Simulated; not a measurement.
Entries from a set of simulations; values are calculated unless marked as measured.

```xyz
7
Lattice="3.387 0.000 0.000 -1.693 2.933 0.000 0.000 0.000 27.428" Properties=species:S:1:pos:R:3 subject="WSi2P4 monolayer in a perpendicular field" method="plane-wave DFT, PBEsol-D3(BJ), built-in PAW (and 3 further levels or steps)" program="unnamed code" settings_of_one_run="cutoff 420 eV, 18×18×1 k-mesh, smearing width 0.02585 eV, 1 layers, stack WSi2P4 monolayer" cost="11 runs, 14 min in all on 4 threads of Arm Neoverse N1, shared host (the runs of this entry)" notes="The program’s warnings: xc potential rough in thin density. Semilocal functionals give gaps that are too small, and excitons are not included. The outer anions sit over the metal atoms, one of several polytypes of such layers and not the lowest for every compound." gap_without_field="0.993 eV" ionisation_energy_upper_face="5.31 eV" electron_affinity_upper_face="4.32 eV" equivalent_conductor_thickness_atoms_held="11.3 Å" equivalent_conductor_thickness_atoms_relaxed="11.4 Å"
P     0.000    0.000    9.000
Si    0.000    1.955   10.051
P     0.000    1.955   12.281
W     0.000    0.000   13.714
P     0.000    1.955   15.147
Si    0.000    1.955   17.377
P     0.000    0.000   18.428
```

[Logs are printed without paths, hosts, clocks, repeated set-up lines and the standing remarks that a program may print on its own settings, such as how far it seeks lower states.]

[Hosts, paths, dates, database ids (printed as entryN), source tags and the programs' standing remarks are cut or masked in the printed files.]

[Maps of the electrostatic potential energy from the program leave out the sawtooth potential of an applied field or a dipole correction, so their vacuum need not be flat; planar profiles and work functions include it.]
